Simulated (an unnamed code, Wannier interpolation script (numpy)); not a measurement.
## Is honeycomb As sheet capped with H on both sides topological?

Do the filled bands of honeycomb As sheet capped with H on both sides carry a topological index?

Main program and level: unnamed code; PBE, plane waves, spinors with spin–orbit coupling.

**1. The structure**

The cell holds 4 atoms: 2 As and 2 H. Its edges and angles: a = 4.361 Å, b = 4.361 Å, c = 16.150 Å, α = 90.0°, β = 90.0°, γ = 120.0°. own sheet built from covalent radii, 13 A of vacuum; start for a relaxation. Vacuum lies along c.

 

**2. Coarse relaxation**

The built sheet is only a guess, so atoms and in-plane cell are relaxed first, cheaply: no spin–orbit coupling and a coarse mesh. The height of the cell is held.

The input, input.yaml:

```yaml
crystal:
  lattice:
    - [4.360931, 0.0, 0.0]
    - [-2.180465, 3.776677, 0.0]
    - [0.0, 0.0, 16.15]
  atoms:
    - { symbol: As, position: [0.33333333, 0.66666667, 0.50464396] }
    - { symbol: As, position: [0.66666667, 0.33333333, 0.49535604] }
    - { symbol: H, position: [0.33333333, 0.66666667, 0.59752322] }
    - { symbol: H, position: [0.66666667, 0.33333333, 0.40247678] }
kpoints:
  mp_grid: { grid: [5, 5, 1] }
scf:
  occupations: { method: fermi_dirac, width: 0.05 }
  max_iter: 100
hamiltonian:
  xc: pbe
relax:
  adjacent_minimum: "off"
  f_tol: 0.05
  max_steps: 40
  cell: { fix: [c, alpha, beta] }
```

Run with:

```sh
$ dft run input.yaml --threads 4 --pin off --max-ram 10240MiB --backend cpu --events-out ev --progress --plain --runs-dir out
```

Numbers of over 12 decimals in the logs are rounded to 6 here.

The program printed:

```text
Engine: dft, x86_64-unknown-linux-gnu
Pseudopotentials: kind: paw
Pseudopotential: As, paw, valence charge 15, recommended cutoff 420 eV (normal), As.paw
Pseudopotential: H, paw, valence charge 1, recommended cutoff 420 eV (normal), H.paw
Functional definition: PBE
  parameter kappa = 0.804
  parameter beta = 0.066725
  exchange = pbe_x(kappa = kappa, mu = beta*pi^2/3)
[...]
cell:  # Å, volume = 300.4386 Å³
    - [4.634750, -3.068007883022835e-7, 0]
    - [-2.317375, 4.013811, 0]
    - [0, 0, 16.15]
  atoms:
    - { symbol: As, position: [0.333333, 0.666667, 0.499570] }
    - { symbol: As, position: [0.666667, 0.333333, 0.500430] }
    - { symbol: H, position: [0.333333, 0.666667, 0.594395] }
    - { symbol: H, position: [0.666667, 0.333333, 0.405605] }
[key lines of the parts left out:]
SCF converged after 6 iterations
Free energy (F): -9743.517632 eV
Fermi energy:    -1.389655 eV
P = ⅓ Tr σ = 0.0112 GPa (0.112 kbar)
```

Run time: 2.6 s. Hardware: 4 threads of Intel Xeon Platinum 8488C (Sapphire Rapids), shared host; peak memory 0.57 GiB.

Step by step:

| step | energy less that of the first step (eV) | largest force component (eV/Å) | pressure (GPa) | volume (Å³) |
| --- | --- | --- | --- | --- |
| 1 | 0.0000 | 1.0615 | 1.99 | 265.99 |
| 2 | -0.2209 | 0.5315 | 0.39 | 292.55 |
| 3 | -0.3026 | 0.0662 | -0.02 | 301.14 |
| 4 | -0.3030 | 0.0038 | 0.00 | 300.44 |
| 5* | -0.3090 | 0.0022 | 0.01 | 300.44 |

Relaxation steps marked * repeat the geometry before them on a plane-wave basis chosen anew for their cell, so energy and pressure can jump there.

Forces are held to the 12 operations that the run works with; a distortion that breaks them can't arise in this run.

| cell as run | before | after | change |
| --- | --- | --- | --- |
| a (Å) | 4.361 | 4.635 | +6.3 % |
| b (Å) | 4.361 | 4.635 | +6.3 % |

The atoms that moved most (Å, along periodic axes as changes of fractional coordinates times the final cell, across vacuum about the mean position):

| atom | dx | dy | dz | length |
| --- | --- | --- | --- | --- |
| As2 | 0.000 | 0.000 | 0.082 | 0.082 |
| As1 | 0.000 | 0.000 | -0.082 | 0.082 |
| H3 | 0.000 | 0.000 | -0.051 | 0.051 |
| H4 | 0.000 | 0.000 | 0.051 | 0.051 |

Final coordinates:

```cif
data_structure
_symmetry_space_group_name_H-M 'P 1'
_symmetry_Int_Tables_number 1
_cell_length_a 4.6347
_cell_length_b 4.6347
_cell_length_c 16.1500
_cell_angle_alpha 90.000
_cell_angle_beta 90.000
_cell_angle_gamma 120.000
_cell_volume 300.44
loop_
_atom_site_label
_atom_site_type_symbol
_atom_site_fract_x
_atom_site_fract_y
_atom_site_fract_z
_atom_site_occupancy
As1 As 0.33333 0.66667 0.49957 1
As2 As 0.66667 0.33333 0.50043 1
H3 H 0.33333 0.66667 0.59440 1
H4 H 0.66667 0.33333 0.40560 1
```

**3. Relaxation**

A finer mesh and a tighter force limit carry the relaxation on; a new start also renews the basis for the changed cell.

The input, input.yaml:

```yaml
crystal:
  lattice:
    - [4.6347499404, -3.068e-07, 0.0]
    - [-2.3173747045, 4.013811342, 0.0]
    - [0.0, 0.0, 16.15]
  atoms:
    - { symbol: As, position: [0.3333333333, 0.6666666667, 0.4995699858] }
    - { symbol: As, position: [0.6666666667, 0.3333333333, 0.5004300142] }
    - { symbol: H, position: [0.3333333333, 0.6666666667, 0.5943952957] }
    - { symbol: H, position: [0.6666666667, 0.3333333333, 0.4056047043] }
kpoints:
  mp_grid: { grid: [6, 6, 1] }
scf:
  occupations: { method: fermi_dirac, width: 0.05 }
  max_iter: 100
hamiltonian:
  xc: pbe
relax:
  adjacent_minimum: "off"
  f_tol: 0.01
  max_steps: 60
  cell: { fix: [c, alpha, beta] }
```

The program printed:

```text
[...]
Crystal: 4 atoms, lattice volume = 300.439 Å³
Basis set: ecut = 420 eV, 5891 PW (Γ), exchange–correlation on 64×64×216 points (8 copies of the dense FFT grid, shifted against one another)
Bands: 20, of which v1, the nominal top of the filled ones, is band 16 counted from 1 (15 counted from 0)
Symmetry: 12 space group operations
[...]
k-points: 7 of 36
[...]
cell:  # Å, volume = 300.4386 Å³
    - [4.634750, -3.0680196630009e-7, 0.0]
    - [-2.317375, 4.013811, 0.0]
    - [0.0, 0.0, 16.15]
  atoms:
    - { symbol: As, position: [0.333333, 0.666667, 0.4995699858] }
    - { symbol: As, position: [0.666667, 0.333333, 0.5004300142] }
    - { symbol: H, position: [0.333333, 0.666667, 0.5943952957] }
    - { symbol: H, position: [0.666667, 0.333333, 0.4056047043] }
[key lines of the parts left out:]
SCF converged after 5 iterations
Free energy (F): -9743.471677 eV
Fermi energy:    -1.030274 eV
P = ⅓ Tr σ = 0.0316 GPa (0.316 kbar)
```

It took 1.3 s on 4 threads; peak memory 0.59 GiB.

Little changed from the start: no atom moved by 0.005 Å and no cell edge by 0.1 %.

**4. Self-consistent run, the unnamed code**

Spin–orbit coupling can change the order of the bands, so the run uses two-component states.

input.yaml, the sections that differ from step 3:

```yaml
kpoints:
  mp_grid: { grid: [5, 5, 1] }
  band_path:
    path:
      - [0.0, 0.0, 0.0]
      - [0.5, 0.0, 0.0]
      - [0.3333333333, 0.3333333333, 0.0]
      - [0.0, 0.0, 0.0]
    npoints: 15
scf:
  occupations: { method: fermi_dirac, width: 0.05 }
  n_extra_bands: 10
  max_iter: 120
magnetization:
  noncollinear: true
  spin_orbit: true
output:
  write_bands: true
  eigenvalues: true
checkpoint:
  write: ck
# crystal, hamiltonian: as in step 3
# relax: removed
```

The program printed:

```text
[...]
non-collinear run that drives no moment, with spin-orbit: no starting moment large enough to seed its density (crystal.atoms[].spin), no starting occupations that ask for one, no magnetisation constraint and no magnetic field, so the semilocal B_xc is pinned to zero
Crystal: 4 atoms, lattice volume = 300.439 Å³
Basis set: ecut = 420 eV, 5891 PW (Γ)
[...]
k-point 0: bands = [... 28 lower, -4.7739, -4.7739, -4.7158, -4.7158, -0.6139, -0.6139, -0.4447, -0.4447, ... 6 higher]
  k-point 1: bands = [... 28 lower, -5.0266, -5.0266, -4.0264, -4.0264, -0.4776, -0.4776, 0.3729, 0.3729, ... 6 higher]
  k-point 2: bands = [... 28 lower, -5.4813, -5.4813, -3.5581, -3.5581, 0.7845, 0.7845, 1.2958, 1.2958, ... 6 higher]
  k-point 4: bands = [... 28 lower, -5.8051, -5.8051, -2.2641, -2.2641, 0.0332, 0.0332, 1.7240, 1.7240, ... 6 higher]
[key lines of the parts left out:]
SCF converged after 7 iterations
Magnetization: |M| = 0.0000 μB,  M = (+0.0000, +0.0000, +0.0000) μB
Free energy (F): -9743.771959 eV
Fermi energy:    -1.405755 eV
```

Elapsed: 12 s, on 4 threads; peak memory 1.2 GiB.

Numbers from this step:

* Fermi energy: -1.406 eV
* gap, the smaller of mesh and path: 0.196 eV

The run, held to time reversal, converged; its Fermi energy lies at -1.41 eV on this program's zero.

**5. Topological invariants**

The run restarts from the converged density, follows the filled states over planes of the zone, and reads parities where the symmetry of the state allows it.

input.yaml, the sections that differ from step 4:

```yaml
kpoints:
  mp_grid: { grid: [5, 5, 1] }
checkpoint:
  read: ck
output:
  topological_invariants: true
# crystal, scf, hamiltonian, magnetization: as in step 4
```

The program printed:

```text
[...]
Crystal: 4 atoms, lattice volume = 300.439 Å³
Basis set: ecut = 420 eV, 5891 PW (Γ)
Bands: 42, of which v1, the nominal top of the filled ones, is band 32 counted from 1 (31 counted from 0)
Symmetry: 12 space group operations + 12 with time reversal
[...]
k-points: 5 of 25
[...]
--- Topological invariants of the lowest 32 bands, as many as the electrons (of this functional, at the state reached) ---
  two sampled axes: the sheet's index is ν = 1
  bands 32 and 33 are separated throughout the plane, as estimated from the states at the SCF's k-points
  smallest direct gap kept (no minimum is searched for): 0.2059 eV, known to 1.4e-3 eV, at k = (0.3354, 0.3354, 0.0000) in reciprocal vectors
  plane       ν
  k3 = 0      1
[key lines of the parts left out:]
Converged-ψ floor refinement (derivative, response, wavefunction or occupation consumer): ⟨swp⟩=5.8  Hψ=862  notcnv=0
SCF converged after 2 iterations
Magnetization: |M| = 0.0000 μB,  M = (+0.0000, +0.0000, +0.0000) μB
Free energy (F): -9743.771959 eV
Fermi energy:    -1.405646 eV
```

The job ended after 9.9 s (4 threads; peak memory 1.2 GiB; 36 s of CPU time).

Planes of the zone:

| normal | place | result |
| --- | --- | --- |
| b3 | centre | ν = 1 |

Odd-parity filled bands at the time-reversal-invariant points:

| k | odd bands |
| --- | --- |
| (0.0, 0.0, 0.0) | 14 |
| (0.0, 0.5, 0.0) | 16 |
| (0.5, 0.0, 0.0) | 16 |
| (0.5, 0.5, 0.0) | 16 |

The Z₂ index is 1: the filled bands are those of a quantum spin Hall system, with protected edge states across the direct gap.

**6. Results**

```json
{"direct gap between filled and empty bands": "open", "Z₂ index of the sheet": "1"}
```

What this shows: The Z₂ index is 1: the filled bands are those of a quantum spin Hall system, with protected edge states across the direct gap. Semilocal functionals can invert narrow gaps falsely.

[Logs and program files are shortened in this print: banners, set-up blocks, solver, clock and traceback lines can be left out without a mark of their own.]

[Logs are printed without paths, hosts, clocks, repeated set-up lines and the standing remarks that a program may print on its own settings, such as how far it seeks lower states.]

[Hosts, paths, dates, database ids (printed as entryN), source tags and the programs' standing remarks are cut or masked in the printed files.]

[Where a cell is said to come from a database of computed structures, the database is the Materials Project.]

[Lattice constants of own cells that a recipe calls measured were typed without a cited source.]
